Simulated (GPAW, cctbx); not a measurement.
## How far are the atoms of NaH from free atoms?

Question: by how much does bonding change the X-ray structure factors of NaH, how firmly does DFT give the change, and what does a routine refinement make of it?

The structure was built from the rock-salt structure type, with a starting volume within about 10 % of a database entry's, and then relaxed; it need not be the stable form. All numbers below are calculated.

### 1. Relax the structure

The density hangs on the geometry, so cell and atoms are relaxed first, with the symmetry held. The cutoff is set higher than for the density because stress converges slowly with plane waves.

Settings: GPAW 26.7.0, PBE, 670 eV, 7×7×7 k-points, Fermi–Dirac width 0.1 eV, BFGS to 0.03 eV/Å.

```text
cell
1.0
     0.000000000    2.514504967    2.514504967
     2.514504967    0.000000000    2.514504967
     2.514504967    2.514504967    0.000000000
Na H
1 1
Direct
0.000000000 0.000000000 0.000000000
0.500000000 0.500000000 0.500000000
```

```console
$ OMP_NUM_THREADS=1 gpaw python run.py > gpaw.log
```

```text
BFGS:    0       -5.073338        0.222531
BFGS:    1       -5.075396        0.214649
BFGS:    2       -5.100092        0.028144
cell  3.4000 3.4000 3.4000  60.00 60.00 60.00
volume 27.792 A^3, largest force 0.000 eV/A, largest stress 0.32 GPa
```

The cell moved far, while the k-mesh and basis were chosen for the start, so the final shape may be somewhat biased.

After 2 steps the volume has changed by -12.6 % and the energy by -0.027 eV; the largest stress left is 0.32 GPa. It took 30 s on 1 core of Intel(R) Xeon(R) Processor @ 2.80GHz (Skylake/Cascade Lake) (shared host), peak memory 0.17 GiB.

Relaxed structure: Fm-3m (no. 225), a = 4.8083 Å, b = 4.8083 Å, c = 4.8083 Å, α = 90.00°, β = 90.00°, γ = 90.00°.

| atom | mult. | x | y | z |
| --- | --- | --- | --- | --- |
| Na1 | 4 | 0 | 0 | 0 |
| H1 | 4 | 1/2 | 0 | 0 |

### 2. The all-electron density

X-rays see the whole electron density, so the PAW density is rebuilt with its core regions. Subtracting spherical free atoms from the same code cancels the cores and leaves the deformation density Δρ, the part due to bonding.

Settings: PBE, 550 eV, 8×8×8 k-points, Fermi–Dirac width 0.1 eV; primitive cell of 2 atoms.

```console
$ OMP_NUM_THREADS=1 gpaw python run.py > gpaw.log
```

```text
|iter:   1|       0s |   -5.468654 | -0.58 |       |
|iter:   2|       1s |   -5.413270 | -3.19 | -1.00 |
|iter:   3|       2s |   -5.098022 | -2.11 | -1.03 |
...
|iter:   6|       4s |   -5.096401c| -5.91 | -3.22 |
|iter:   7|       5s |   -5.096401c| -7.52c| -3.92 |
|iter:   8|       6s |   -5.096401c| -7.89c| -4.38c|
```

```text
grid (40, 40, 40)  electrons 12.000  moved by bonding 0.320 e
deformation density beyond 0.5 A of the nuclei: max 0.124, min -0.025 e/A^3
atom        x       y       z   Voronoi charge  moment
Na1    0.0000  0.0000  0.0000      0.245       0.00
H 2    0.5000  0.5000  0.5000     -0.245       0.00
mean inner potential of superposed free atoms 9.241 V
total magnetic moment 0.000 muB
```

Deformation density in a plane through the shortest contact of the Na atom at the origin, in 0.01 e/Å³ (clipped at ±99); x from -1.6 to 4.0 Å, y from 2.4 down to -2.4 Å:

```text
 -2   0   4  13   .   .   8   2  -1  -1   .   .  -1  -2   0   5
 -2  -1   3   8   .  13   6   1  -1  -2  -1   .  -1  -2   0   3
 -2  -1   0   3   5   4   2  -1  -2  -2  -2  -2  -2  -2  -1   1
 -1  -2  -1  -1   0   0  -1  -2  -2  -1   0   0  -1  -1  -2  -1
  1  -1  -2  -2  -2  -2  -2  -2  -1   2   4   5   3   0  -1  -2
  3   0  -2  -1   .  -1  -2  -1   1   6  13   .   8   3  -1  -2
  5   0  -2  -1   .   .  -1  -1   2   8   .   .  13   4   0  -2
  3   0  -2  -1   .  -1  -2  -1   1   6  13   .   8   3  -1  -2
  1  -1  -2  -2  -2  -2  -2  -2  -1   2   4   5   3   0  -1  -2
 -1  -2  -1  -1   0   0  -1  -2  -2  -1   0   0  -1  -1  -2  -1
 -2  -1   0   3   5   4   2  -1  -2  -2  -2  -2  -2  -2  -1   1
 -2  -1   3   8   .  13   6   1  -1  -2  -1   .  -1  -2   0   3
 -2   0   4  13   .   .   8   2  -1  -1   .   .  -1  -2   0   5
```

Atoms in or within 0.15 Å of the plane: Na (2.4, 2.4), Na (2.4, -2.4), Na (0.0, 0.0), H (2.4, 0.0), H (0.0, 2.4), H (0.0, -2.4) Å. Dots mark points within about 0.45 Å of a nucleus; large values next to them are atomic features.

H gains most (-0.24 e) and Na loses most (+0.24 e), as electronegativity suggests. Such charges fall far short of formal ones, since overlapping free atoms already put density on their neighbours. Along the shortest contact from the Na atom at the map's origin, Na–H at 2.40 Å, Δρ is 0.00 e/Å³ at the midpoint; the highest value on the line, +0.12, lies at the edge of the range, 0.5 Å from H, and is an atomic rather than a bond feature: little sits at the middle, as in a polar contact, whose build-up shifts to the more electronegative atom. At the midpoints of other shortest contacts it is -0.02 (Na–Na, 3.40 Å) e/Å³. Point values carry grid noise of about 0.01 e/Å³. The run needed 8 iterations, 13 s.

### 3. From the density to structure factors

The Fourier components of Δρ, added to those of the free atoms, give the static X-ray structure factors; the Mott–Bethe relation turns them into the Fourier components V of the potential that fast electrons feel.

```text
static structure factors of the conventional cell: F in electrons, V (Mott-Bethe) in volts
   h  k  l      d  |F| table  |F| free   |F| DFT   change   |V| free  |V| DFT  change %
   1  1  1  2.7761    31.955    32.370    31.301   -1.069     2.424    2.764     14.0
   0  2  0  2.4042    35.097    34.437    35.348    0.911     3.232    3.015     -6.7
   0  2  2  1.7000    29.247    28.660    29.045    0.385     2.305    2.259     -2.0
   1  3  1  1.4498    23.882    24.121    23.960   -0.161     1.376    1.390      1.0
   2  2  2  1.3880    24.969    24.531    24.744    0.214     1.864    1.847     -0.9
   0  4  0  1.2021    21.719    21.404    21.562    0.159     1.585    1.575     -0.6
   1  3  3  1.1031    18.688    18.848    18.766   -0.081     1.061    1.065      0.4
   0  4  2  1.0752    19.190    18.962    19.070    0.108     1.384    1.379     -0.4
   2  4  2  0.9815    17.181    17.015    17.096    0.080     1.231    1.227     -0.3
   3  3  3  0.9254    15.279    15.395    15.341   -0.054     0.869    0.871      0.2
   1  5  1  0.9254    15.279    15.395    15.340   -0.055     0.869    0.871      0.2
```

The largest X-ray change is -1.07 e on 111, 3.3 % of |F|. For electrons V goes as (Z − F)/g², so a change of F counts against Z − F, which is small at low angle and wherever the atoms' terms cancel: |V| of 111 moves by +14.0 % (2.42 to 2.76 V) against -3.3 % in |F|. The last three rows change by 0.08 e or less, against 1.07 e at the top: the effect is concentrated at low angle. The tabulated Hartree–Fock atoms differ from the free DFT atoms by up to 0.66 e, so the choice of reference atom matters too.

### 4. The functional ladder

The same geometry is run with other functionals, to see whether the bonding signal is larger than the spread between approximations. Free atoms are LDA for LDA and PBE otherwise; meta-GGAs and hybrids keep PBE cores. Any other changed setting is in the row's label.

```csv
run,ΔF 111 (e),ΔF 020 (e),ΔF 022 (e),q(H) (e),moved (e),time
PBE,-1.069,+0.911,+0.385,-0.245,0.320,13 s
LDA,-1.010,+0.830,+0.344,-0.231,0.298,12 s
r2SCAN,-1.099,+1.000,+0.459,-0.260,0.350,21 s
PBE 2×2×2 (unsound),-1.228,+1.093,+0.443,-0.280,0.371,6.6 s
```

At the base's settings ΔF(111) spans -1.099 to -1.010 e, a spread of 8 % of the PBE value; over the three listed reflections the spread is at most 30 %, so the sign holds and the size hangs on the functional. The run marked unsound (k-mesh far too coarse) misses ΔF(111) by 0.159 e. Times are from shared hosts.

### 5. Refining ordinary atoms against data with bonding

Routine crystallography fits spherical atoms. To see the bias, intensities are simulated from tabulated atoms plus the DFT change ΔF, so that bonding alone can misfit (1242 reflections of the full sphere, merged to the counts below, to 0.45 Å, 1 % proportional noise plus counting noise, assumed isotropic U as listed, Δρ smeared by the mean U) and refined with cctbx over different ranges.

| range | data | R1 | GooF | U Na1 (true 0.0127) | U H1 (true 0.0285) | largest shift (Å) | Δρ max, min (e/Å³) |
| --- | --- | --- | --- | --- | --- | --- | --- |
| all data | 52 | 0.0068 | 2.80 | 0.0127 | 0.0163 | 0.0000 | 0.13, -0.03 |
| low resolution, d > 0.84 | 12 | 0.0090 | 5.47 | 0.0124 | 0.0101 | 0.0000 | 0.08, -0.04 |
| high order, d < 0.75 | 36 | 0.0033 | 0.84 | 0.0127 | 0.0257 | 0.0000 | 0.01, -0.01 |
| occupancies free, d > 0.7 | 18 | 0.0023 | 1.53 | 0.0127 | 0.0373 | 0.0000 | 0.02, -0.02 |

With all data GooF is 2.80, so the misfit of spherical atoms stands above the noise; the top residual peak lies 0.00 Å from H and 2.40 Å from Na, on the atom. No U is off by more than 3 s.u. at low resolution. Symmetry fixes every coordinate, so the shifts are zero by construction. With Na1 held at 1 and the scale free, the other occupancies refine to H1 1.392(0.037), on sites that are all full: they absorb part of the misfit, and only ratios to the fixed site mean anything.

### 6. Answer

Bonding moves 0.32 e in the primitive cell of NaH and changes the structure factors of the conventional cell in the table above by at most 1.07 e (111, 3.3 %). The shortest bond, Na–H, has Δρ = 0.00 e/Å³ at its midpoint, low for a shared bond; with the charge transfer this is a polar contact. At the base's settings ΔF(111) spans -1.099 to -1.010 e, a spread of 8 % of the PBE value; over the three listed reflections the spread is at most 30 %, so the sign holds and the size hangs on the functional. With all data GooF is 2.80, so the misfit of spherical atoms stands above the noise. Limits: static density, frozen cores, no spin–orbit coupling.

[Outputs are excerpts: Python notices, other lines and further rows are left out; steps that failed or that the build refused (PBEsol, TPSS) are not shown.]

[Logs are printed without paths, hosts, clocks, repeated set-up lines and the standing remarks that a program may print on its own settings, such as how far it seeks lower states.]
